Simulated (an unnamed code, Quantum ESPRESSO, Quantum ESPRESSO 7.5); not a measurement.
**The work function of Pb(111), 5 layers, one monolayer of O on fcc sites, level by level**

Wanted: work functions and the surface dipole of Pb(111), 5 layers, one monolayer of O on fcc sites at several levels, with their cost.

Calculated with Quantum ESPRESSO 7.5; plane-wave DFT, PBE, GBRV ultrasoft pseudopotentials (geometry and cross-check by the unnamed code with PAW datasets; geometry under PBE).

### 1. The starting structure

The cell holds 6 atoms: 5 Pb and 1 O. Its edges and angles: a = 3.500 Å, b = 3.500 Å, c = 30.432 Å, α = 90.0°, β = 90.0°, γ = 60.0°. It derives from Pb. Vacuum lies along c.

As a file:

```cif
data_structure
_symmetry_space_group_name_H-M 'P 1'
_symmetry_Int_Tables_number 1
_cell_length_a 3.5002
_cell_length_b 3.5002
_cell_length_c 30.4315
_cell_angle_alpha 90.000
_cell_angle_beta 90.000
_cell_angle_gamma 60.000
_cell_volume 322.88
loop_
_atom_site_label
_atom_site_type_symbol
_atom_site_fract_x
_atom_site_fract_y
_atom_site_fract_z
_atom_site_occupancy
Pb1 Pb 0.66667 0.66667 0.27274 1
Pb2 Pb 0.00000 0.00000 0.36666 1
Pb3 Pb 0.33333 0.33333 0.46057 1
Pb4 Pb 0.66667 0.66667 0.55448 1
Pb5 Pb 0.00000 0.00000 0.64839 1
O6 O 0.33333 0.33333 0.67163 1
```

### 2. Geometry from the unnamed code

A relaxation in the unnamed code fixes the structure of this slab for the runs on it.

The input, input.yaml:

```yaml
crystal:
  lattice:
    - [3.5001785669, 0.0, 0.0]
    - [1.7500892834, 3.0312435567, 0.0]
    - [0.0, 0.0, 30.43153533]
  atoms:
    - { symbol: Pb, position: [0.6666666667, 0.6666666667, 0.2727433864] }
    - { symbol: Pb, position: [0.0, 0.0, 0.3666553038] }
    - { symbol: Pb, position: [0.3333333333, 0.3333333333, 0.4605672212] }
    - { symbol: Pb, position: [0.6666666667, 0.6666666667, 0.5544791386] }
    - { symbol: Pb, position: [0.0, 0.0, 0.6483910561] }
    - { symbol: O, position: [0.3333333333, 0.3333333333, 0.6716270438] }
kpoints:
  mp_grid: { grid: [12, 12, 1] }
hamiltonian:
  xc: pbe
scf:
  occupations: { method: fermi_dirac, width: 0.1 }
  convergence: { dr2_threshold: 1.0e-08 }
efield:
  axis: 3
  dipole_correction: true
  ramp_position: 0.97
  ramp_width: 0.04
relax:
  f_tol: 0.01
  constraints: [{ sites: [0, 1, 2] }]
output:
  write_potential: true
  write_density: true
  volumetric_format: npy
```

The run is started by

```console
> dft run input.yaml --threads 4 --pin off --max-ram 8192MiB --backend cpu --events-out ev --progress --plain --runs-dir out
```

Numbers of over 12 decimals in the logs are rounded to 6 here.

Output:

```text
Engine: dft, aarch64-unknown-linux-gnu
Pseudopotentials: kind: paw
Pseudopotential: Pb, paw, valence charge 14, recommended cutoff 420 eV (normal), Pb.paw
Pseudopotential: O, paw, valence charge 6, recommended cutoff 420 eV (normal), O.paw
Functional definition: PBE
  parameter kappa = 0.804
  parameter beta = 0.066725
  exchange = pbe_x(kappa = kappa, mu = beta*pi^2/3)
  correlation = pbe_c(beta = beta)
Crystal: 6 atoms, lattice volume = 322.875 Å³
Basis set: ecut = 420 eV, 6263 PW (Γ), exchange–correlation on 48×48×432 points (8 copies of the dense FFT grid, shifted against one another)
Bands: 46, of which v1, the nominal top of the filled ones, is band 38 counted from 1 (37 counted from 0)
Symmetry: 6 space group operations
Space group: P3m1 (ITA 156), of the structure as read, at distance tolerance 6.9e-5 Å
k-points: 19 of 144 (time reversal used)
Non-local potential: Pb, projectors of the file, l = 0: 2, l = 1: 2, l = 2: 2, l = 3: 2
Non-local potential: O, projectors of the file, l = 0: 2, l = 1: 2, l = 2: 1
PAW form: soft (Blöchl's): semilocal exchange-correlation on the pseudo side does not see the compensation charge
PAW one-centre angular grid: Pb, 590 points (default); XC on 64 Gauss nodes
PAW one-centre angular grid: O, 110 points (default); XC on 64 Gauss nodes
Initial density: superposition of atomic densities (neutral atoms: chi_scale 0, normalization atom), corrected by the library's trained network
Initial wavefunctions: pseudopotential atomic-orbital guess
Functional: x = pbe(κ = 0.804, μ = 0.219515), c = pbe(β = 0.066725)
SCF iter   1: F=—  HF=-60097.753805 eV  |F-HF|=—  |Δ(HF+E_count)|=         —  Δρ=2.65e-3  dr2=4.11e-1  ethr=1.77e-3  p=-0.021 e·Å  D=-1.18e-2 V/Å  ΔV_dip=0.36 eV  dr2_dipole=2.70e-1  V_vac-E_F(+/−)=4.16/3.80 eV  ⟨swp⟩=11.3  Hψ=4733  notcnv=0
efield: sawtooth ramp at fractional position 0.9700 (set: `efield.ramp_position`, or a place that a band, a saddle search or an elastic batch's reference lends), width 0.0400; the density the first Hamiltonian is built on has a dipole p = -0.021 e·Å; the dipole correction subtracts the counter field D = -1.18e-2 V/Å, which shifts the + side's vacuum level by +0.36 eV against the − side's; the planar-averaged density in the ramp window peaks in size at 1.8e-5 e/Å³
preconditioner: auto → LDOS  [metal: Δε(μ)=0.052 eV  Ē_g=15.803 eV  σ=0.100 eV  W_gap=0.13  n_scr=50 (ndim 8)  ℏωp=18.0 eV  f_vac=0.491  D(μ)=3.32/eV (n_scr^D=12)  β→1.0]
SCF iter   2: F=—  HF=-60097.739320 eV  |F-HF|=—  |Δ(HF+E_count)|=   1.45e-2  Δρ=1.48e-3  dr2=2.37e-2  ethr=5.41e-4  p=-0.049 e·Å  D=-2.73e-2 V/Å  ΔV_dip=0.83 eV  dr2_dipole=6.40e-3  V_vac-E_F(+/−)=4.61/3.78 eV  ⟨swp⟩=2.3  Hψ=1091  notcnv=0  defer=17
SCF iter   3: F=—  HF=-60097.738533 eV  |F-HF|=—  |Δ(HF+E_count)|=   7.87e-4  Δρ=8.72e-4  dr2=9.25e-3  ethr=3.12e-5  p=-0.044 e·Å  D=-2.45e-2 V/Å  ΔV_dip=0.75 eV  dr2_dipole=1.94e-3  V_vac-E_F(+/−)=4.55/3.80 eV  ⟨swp⟩=2.1  Hψ=1585  notcnv=0  defer=17
SCF iter   4: F=—  HF=-60097.737159 eV  |F-HF|=—  |Δ(HF+E_count)|=   1.37e-3  Δρ=2.51e-4  dr2=5.47e-4  ethr=1.22e-5  p=-0.048 e·Å  D=-2.70e-2 V/Å  ΔV_dip=0.82 eV  dr2_dipole=3.70e-7  V_vac-E_F(+/−)=4.62/3.80 eV  ⟨swp⟩=2.0  Hψ=1560  notcnv=0  defer=17
SCF iter   5: F=—  HF=-60097.737099 eV  |F-HF|=—  |Δ(HF+E_count)|=   6.01e-5  Δρ=7.92e-5  dr2=1.05e-4  ethr=7.19e-7  p=-0.048 e·Å  D=-2.68e-2 V/Å  ΔV_dip=0.81 eV  dr2_dipole=1.32e-6  V_vac-E_F(+/−)=4.62/3.81 eV  ⟨swp⟩=2.0  Hψ=1584  notcnv=0  defer=17
SCF iter   6: F=—  HF=-60097.737091 eV  |F-HF|=—  |Δ(HF+E_count)|=   7.30e-6  Δρ=2.81e-5  dr2=8.52e-6  ethr=1.38e-7  p=-0.048 e·Å  D=-2.69e-2 V/Å  ΔV_dip=0.82 eV  dr2_dipole=4.27e-7  V_vac-E_F(+/−)=4.63/3.81 eV  ⟨swp⟩=2.0  Hψ=1400  notcnv=0  defer=17
SCF iter   7: F=—  HF=-60097.737206 eV  |F-HF|=—  |Δ(HF+E_count)|=   1.14e-4  Δρ=7.64e-6  dr2=3.32e-7  ethr=1.12e-8  p=-0.048 e·Å  D=-2.69e-2 V/Å  ΔV_dip=0.82 eV  dr2_dipole=4.32e-9  V_vac-E_F(+/−)=4.63/3.81 eV  ⟨swp⟩=2.0  Hψ=1587  notcnv=0  defer=16
SCF iter   8: F=—  HF=-60097.737206 eV  |F-HF|=—  |Δ(HF+E_count)|=   4.60e-7  Δρ=2.10e-6  dr2=2.00e-8  ethr=4.37e-10  p=-0.048 e·Å  D=-2.69e-2 V/Å  ΔV_dip=0.82 eV  dr2_dipole=1.50e-10  V_vac-E_F(+/−)=4.63/3.81 eV  ⟨swp⟩=2.1  Hψ=1578  notcnv=0  defer=16
SCF iter   9: F=-60097.737206 eV  HF=-60097.737206 eV  |F-HF|=5.52e-9  |Δ(HF+E_count)|=   3.42e-8  Δρ=7.09e-7  dr2=3.12e-9  ethr=1.32e-11  p=-0.048 e·Å  D=-2.69e-2 V/Å  ΔV_dip=0.82 eV  dr2_dipole=4.58e-10  V_vac-E_F(+/−)=4.63/3.81 eV  ⟨swp⟩=10.3  Hψ=6501  notcnv=0
SCF 1 converged in 9 iterations: F = -60097.737206 eV  dr2 = 3.12e-9
  greatest PAW one-centre occupation: 0.981 electrons in one spin orbital (limit 2), on the Pb atom at site 4 (counted from 0), in its partial waves of l = 2
relax step   1: F+E_penalty+E_count = -60097.73720620 eV  Δ(F+E_penalty+E_count) = +0.000e0 eV  max|allowed force component| = 2.205e0 eV/Å  Δτ_max = 0.0000 Å  (9 SCF iters, accepted)
Initial density: handed on by an earlier stage of this run
Initial wavefunctions: those handed on with the density
iter 1 solved again at ethr=5.15e-4 eV; its pass at ethr=3.10e-3 eV (dr2=3.91e-1 eV) is discarded
SCF iter   1: F=—  HF=-60098.173506 eV  |F-HF|=—  |Δ(HF+E_count)|=         —  Δρ=6.69e-3  dr2=3.96e-1  ethr=5.15e-4  p=-0.048 e·Å  D=-2.69e-2 V/Å  ΔV_dip=0.82 eV  dr2_dipole=1.89e-1  V_vac-E_F(+/−)=4.68/3.86 eV  ⟨swp⟩=1.1  Hψ=3847  notcnv=0  defer=11
efield: sawtooth ramp at fractional position 0.9700 (set: `efield.ramp_position`, or a place that a band, a saddle search or an elastic batch's reference lends), width 0.0400; the density the first Hamiltonian is built on has a dipole p = -0.048 e·Å; the dipole correction subtracts the counter field D = -2.69e-2 V/Å, which shifts the + side's vacuum level by +0.82 eV against the − side's; the planar-averaged density in the ramp window peaks in size at 1.2e-6 e/Å³
preconditioner: auto → LDOS  [metal: Δε(μ)=0.041 eV  Ē_g=15.710 eV  σ=0.100 eV  W_gap=0.10  n_scr=50 (ndim 8)  ℏωp=18.0 eV  f_vac=0.490  D(μ)=3.28/eV (n_scr^D=12)  β→1.0]
SCF iter   2: F=—  HF=-60098.111273 eV  |F-HF|=—  |Δ(HF+E_count)|=   6.22e-2  Δρ=3.57e-3  dr2=7.95e-2  ethr=5.15e-4  p=-0.144 e·Å  D=-8.04e-2 V/Å  ΔV_dip=2.45 eV  dr2_dipole=9.61e-5  V_vac-E_F(+/−)=6.28/3.83 eV  ⟨swp⟩=3.7  Hψ=2098  notcnv=0  defer=13
SCF iter   3: F=—  HF=-60098.088245 eV  |F-HF|=—  |Δ(HF+E_count)|=   2.30e-2  Δρ=9.66e-4  dr2=1.37e-2  ethr=1.05e-4  p=-0.115 e·Å  D=-6.43e-2 V/Å  ΔV_dip=1.96 eV  dr2_dipole=4.57e-3  V_vac-E_F(+/−)=5.79/3.84 eV  ⟨swp⟩=2.2  Hψ=1851  notcnv=0  defer=13
[...]
SCF iter   9: F=-60098.180461 eV  HF=-60098.180461 eV  |F-HF|=1.96e-9  |Δ(HF+E_count)|=   3.19e-9  Δρ=9.64e-7  dr2=4.20e-9  ethr=1.32e-11  p=-0.136 e·Å  D=-7.64e-2 V/Å  ΔV_dip=2.32 eV  dr2_dipole=9.17e-11  V_vac-E_F(+/−)=6.16/3.84 eV  ⟨swp⟩=10.8  Hψ=6849  notcnv=0
SCF 3 converged in 9 iterations: F = -60098.180461 eV  dr2 = 4.20e-9
relax step   3: F+E_penalty+E_count = -60098.18046055 eV  Δ(F+E_penalty+E_count) = -9.413e-2 eV  max|allowed force component| = 2.426e-1 eV/Å  Δτ_max = 0.1948 Å  (9 SCF iters, accepted)
[...]
relax step   4: F+E_penalty+E_count = -60098.23570513 eV  Δ(F+E_penalty+E_count) = -5.524e-2 eV  max|allowed force component| = 1.193e-1 eV/Å  Δτ_max = 0.2000 Å  (9 SCF iters, accepted)
[...]
relax step   5: F+E_penalty+E_count = -60098.26813817 eV  Δ(F+E_penalty+E_count) = -3.243e-2 eV  max|allowed force component| = 7.368e-2 eV/Å  Δτ_max = 0.2000 Å  (9 SCF iters, accepted)
[...]
relax step   6: F+E_penalty+E_count = -60098.28424667 eV  Δ(F+E_penalty+E_count) = -1.611e-2 eV  max|allowed force component| = 2.752e-2 eV/Å  Δτ_max = 0.1946 Å  (9 SCF iters, accepted)
[...]
relax step   7: F+E_penalty+E_count = -60098.28838542 eV  Δ(F+E_penalty+E_count) = -4.139e-3 eV  max|allowed force component| = 1.027e-2 eV/Å  Δτ_max = 0.1434 Å  (9 SCF iters, accepted)
SCF iter   1: F=—  HF=-60098.289472 eV  |F-HF|=—  |Δ(HF+E_count)|=         —  Δρ=1.68e-3  dr2=5.02e-3  ethr=6.69e-5  p=-0.148 e·Å  D=-8.27e-2 V/Å  ΔV_dip=2.52 eV  dr2_dipole=8.88e-5  V_vac-E_F(+/−)=6.29/3.77 eV  ⟨swp⟩=4.0  Hψ=2402  notcnv=0  defer=12
efield: sawtooth ramp at fractional position 0.9700 (set: `efield.ramp_position`, or a place that a band, a saddle search or an elastic batch's reference lends), width 0.0400; the density the first Hamiltonian is built on has a dipole p = -0.148 e·Å; the dipole correction subtracts the counter field D = -8.27e-2 V/Å, which shifts the + side's vacuum level by +2.52 eV against the − side's; the planar-averaged density in the ramp window peaks in size at 1.3e-6 e/Å³
preconditioner: auto → LDOS  [metal: Δε(μ)=0.061 eV  Ē_g=15.593 eV  σ=0.100 eV  W_gap=0.15  n_scr=50 (ndim 8)  ℏωp=18.0 eV  f_vac=0.457  D(μ)=2.49/eV (n_scr^D=10)  β→1.0]
SCF iter   2: F=—  HF=-60098.289192 eV  |F-HF|=—  |Δ(HF+E_count)|=   2.80e-4  Δρ=5.49e-4  dr2=2.05e-3  ethr=6.60e-6  p=-0.152 e·Å  D=-8.55e-2 V/Å  ΔV_dip=2.60 eV  dr2_dipole=3.14e-5  V_vac-E_F(+/−)=6.38/3.78 eV  ⟨swp⟩=2.4  Hψ=1755  notcnv=0  defer=12
SCF iter   3: F=—  HF=-60098.288632 eV  |F-HF|=—  |Δ(HF+E_count)|=   5.59e-4  Δρ=2.14e-4  dr2=5.99e-4  ethr=2.70e-6  p=-0.146 e·Å  D=-8.19e-2 V/Å  ΔV_dip=2.49 eV  dr2_dipole=8.84e-5  V_vac-E_F(+/−)=6.27/3.77 eV  ⟨swp⟩=2.6  Hψ=1615  notcnv=0  defer=12
SCF iter   4: F=—  HF=-60098.288513 eV  |F-HF|=—  |Δ(HF+E_count)|=   1.19e-4  Δρ=7.33e-5  dr2=1.74e-5  ethr=7.88e-7  p=-0.148 e·Å  D=-8.28e-2 V/Å  ΔV_dip=2.52 eV  dr2_dipole=1.76e-6  V_vac-E_F(+/−)=6.29/3.77 eV  ⟨swp⟩=2.0  Hψ=1512  notcnv=0  defer=12
SCF iter   5: F=—  HF=-60098.288522 eV  |F-HF|=—  |Δ(HF+E_count)|=   8.81e-6  Δρ=3.32e-5  dr2=5.13e-6  ethr=2.29e-8  p=-0.148 e·Å  D=-8.29e-2 V/Å  ΔV_dip=2.52 eV  dr2_dipole=6.15e-7  V_vac-E_F(+/−)=6.30/3.77 eV  ⟨swp⟩=2.9  Hψ=1667  notcnv=0  defer=12
SCF iter   6: F=—  HF=-60098.288656 eV  |F-HF|=—  |Δ(HF+E_count)|=   1.34e-4  Δρ=5.85e-6  dr2=3.18e-7  ethr=6.75e-9  p=-0.148 e·Å  D=-8.30e-2 V/Å  ΔV_dip=2.52 eV  dr2_dipole=1.19e-7  V_vac-E_F(+/−)=6.30/3.77 eV  ⟨swp⟩=2.0  Hψ=1581  notcnv=0  defer=12
SCF iter   7: F=—  HF=-60098.288656 eV  |F-HF|=—  |Δ(HF+E_count)|=   1.30e-9  Δρ=1.45e-6  dr2=1.45e-8  ethr=4.18e-10  p=-0.148 e·Å  D=-8.30e-2 V/Å  ΔV_dip=2.53 eV  dr2_dipole=4.85e-9  V_vac-E_F(+/−)=6.30/3.77 eV  ⟨swp⟩=2.1  Hψ=1307  notcnv=0  defer=12
SCF iter   8: F=-60098.288656 eV  HF=-60098.288656 eV  |F-HF|=1.89e-10  |Δ(HF+E_count)|=   1.25e-8  Δρ=4.14e-7  dr2=8.61e-10  ethr=1.32e-11  p=-0.148 e·Å  D=-8.30e-2 V/Å  ΔV_dip=2.53 eV  dr2_dipole=1.14e-10  V_vac-E_F(+/−)=6.30/3.77 eV  ⟨swp⟩=10.2  Hψ=6370  notcnv=0
SCF 8 converged in 8 iterations: F = -60098.288656 eV  dr2 = 8.61e-10
relax step   8: F+E_penalty+E_count = -60098.28865596 eV  Δ(F+E_penalty+E_count) = -2.705e-4 eV  max|allowed force component| = 5.549e-3 eV/Å  Δτ_max = 0.0423 Å  (8 SCF iters, accepted)
NSCF: frozen V_eff on 19 k-points
the band table was solved once a step of the walk had ended and its energy, with any forces and stress, was formed, with the checks that follow a solve (4234 applications of the Hamiltonian). They found nothing against the state; the energy, forces and stress were not computed again (output.eigenvalues in the input reference)
WARN: The output density's exchange-correlation potential varies sharply where the density is thin. Do not read a vacuum level from v_tot or v_xc, or from such a field of the output density. On a cell that repeats whose density bears no net charge and no dipole along the vacuum's axis use v_es (v_loc + v_h of the components); under efield.dipole_correction with no amplitude use v_es + v_field, which holds any externa [...]
SCF converged after 8 iterations
Free energy (F): -60098.288656 eV
Harris-Foulkes:  -60098.288656 eV  (|F-HF|=1.89e-10)
Internal energy: -60098.210335 eV  (E = F + TS)
E sigma→0 (E₀):  -60098.249495 eV
Entropy (-TS):   -0.078321 eV (-13.054 meV/atom)
Fermi energy:    2.703736 eV
Dipole field:    D = -0.082989 V/Å  (p = -0.148079 e·Å, saw-weighted, corrected)
Work function:   Φ+ = 6.2993 eV   Φ− = 3.7738 eV
Levels:          The Fermi level and band energies are counted from a zero that moves with the ramp; work functions are not
--- Per-component energies (eV) ---
  E_band       = -784.562832
  E_kinetic    = 1617.110103
  E_local      = -62609.217140  (includes V_loc(G=0)·N_el)
  E_nonlocal   = 1797.016602
  E_hartree    = 30437.898708
  E_xc         = -1176.021886
  E_vxc        = -754.313258  (∫ρ·V_xc dr)
  E_paw        = -52186.316057  (= ΣΔE_a)
  E_vpaw       = -1710.123639  (= ΣTr[D̂ρ^β])
  E_aug_tail   = 0.002592  (compensation charges beyond the density's cutoff)
  E_efield     = 0.006144  (sawtooth field / dipole correction)
  E_vefield    = -0.839419  (∫n·V_field dr)
  E_ewald      = 22021.310597
  E_smearing   = -0.078321  (= −TS)
  E_closure    = -0.000000  (closes the sum)
  Σ components = -60098.288656   (vs F -60098.288656, Δ=0.00e0)
--- Forces (eV/Å), atoms counted from 1 ---
  atom   1  Pb     0.00000000     0.00000000     0.02682472
  atom   2  Pb     0.00000000    -0.00000000    -0.21017361
  atom   3  Pb    -0.00000000     0.00000000     0.18378899
  atom   4  Pb     0.00000000    -0.00000000    -0.00163388
  atom   5  Pb    -0.00000000    -0.00000000    -0.00435760
  atom   6  O      0.00000000     0.00000000     0.00554944
  max |Σ_I F_I| component: 1.96e-6 eV/Å
--- Band table (eV; the first three rows and the last of 19) ---
  k-point 0: bands = [... 34 lower, 0.9399, 1.3407, 3.2415, 4.8709, 6.2142, 7.2597, 8.1900, 8.5001, ... 4 higher]
  k-point 1: bands = [... 34 lower, 1.0070, 1.5201, 3.3963, 4.9988, 6.3053, 7.1748, 7.2892, 7.7572, ... 4 higher]
  k-point 2: bands = [... 34 lower, 1.1708, 1.8448, 3.6860, 4.9413, 5.2535, 5.7041, 6.3397, 6.6652, ... 4 higher]
  k-point 18: bands = [... 34 lower, 0.4406, 0.5069, 1.1212, 1.3017, 1.5492, 1.8126, 2.3782, 2.4664, ... 4 higher]
--- Relaxed structure (8 steps of the walk, 8 accepted, 0 SCFs on fresh bases) ---
  F+E_penalty+E_count = -60098.28865596 eV   max|allowed force component| = 5.549e-3 eV/Å
  atoms:
    - { symbol: Pb, position: [0.666667, 0.666667, 0.272743] }
    - { symbol: Pb, position: [0.0, 0.0, 0.366655] }
    - { symbol: Pb, position: [0.333333, 0.333333, 0.460567] }
    - { symbol: Pb, position: [0.666667, 0.666667, 0.554566] }
    - { symbol: Pb, position: [-1.5984200786999263e-17, 0, 0.677073] }
    - { symbol: O, position: [0.333333, 0.333333, 0.710048] }
```

The job ended after 47 s (4 threads of Arm Neoverse V2, shared host; peak memory 0.77 GiB).

The steps of the relaxation:

| step | energy less that of the first step (eV) | largest force component (eV/Å) |
| --- | --- | --- |
| 1 | 0.0000 | 2.2048 |
| 2 | -0.3491 | 0.4913 |
| 3 | -0.4433 | 0.2426 |
| 4 | -0.4985 | 0.1193 |
| 5 | -0.5309 | 0.0737 |
| 6 | -0.5470 | 0.0275 |
| 7 | -0.5512 | 0.0103 |
| 8 | -0.5514 | 0.0055 |

Forces are held to the 6 operations that the run works with; a distortion that breaks them can't arise in this run.

The atoms that moved most (Å):

| atom | dx | dy | dz | length |
| --- | --- | --- | --- | --- |
| O6 | 0.000 | 0.000 | 1.169 | 1.169 |
| Pb5 | 0.000 | 0.000 | 0.873 | 0.873 |

Final coordinates:

```cif
data_structure
_symmetry_space_group_name_H-M 'P 1'
_symmetry_Int_Tables_number 1
_cell_length_a 3.5002
_cell_length_b 3.5002
_cell_length_c 30.4315
_cell_angle_alpha 90.000
_cell_angle_beta 90.000
_cell_angle_gamma 60.000
_cell_volume 322.88
loop_
_atom_site_label
_atom_site_type_symbol
_atom_site_fract_x
_atom_site_fract_y
_atom_site_fract_z
_atom_site_occupancy
Pb1 Pb 0.66667 0.66667 0.27274 1
Pb2 Pb 0.00000 0.00000 0.36666 1
Pb3 Pb 0.33333 0.33333 0.46057 1
Pb4 Pb 0.66667 0.66667 0.55457 1
Pb5 Pb 0.00000 0.00000 0.67707 1
O6 O 0.33333 0.33333 0.71005 1
```

The relaxation lowers the energy by 92 meV an atom. Held were the atoms numbered 1, 2 and 3; the forces quoted are those on the free ones.

Read from the output:

- free energy: -60098.2887 eV
- energy at zero smearing: -60098.2495 eV
- smearing term TS: 0.07832 eV
- Fermi energy: 2.704 eV
- symmetry operations: 6
- work function of the upper face: 6.299 eV
- work function of the lower face: 3.774 eV
- dipole along the normal: -0.1481 e·Å

(Continued in part 2 of 6.)

[Logs are printed without paths, hosts, clocks, repeated set-up lines and the standing remarks that a program may print on its own settings, such as how far it seeks lower states.]

[Hosts, paths, dates, database ids (printed as entryN), source tags and the programs' standing remarks are cut or masked in the printed files.]

[Maps of the electrostatic potential energy from the unnamed code leave out the sawtooth potential of an applied field or a dipole correction, so their vacuum need not be flat; planar profiles and work functions include it.]
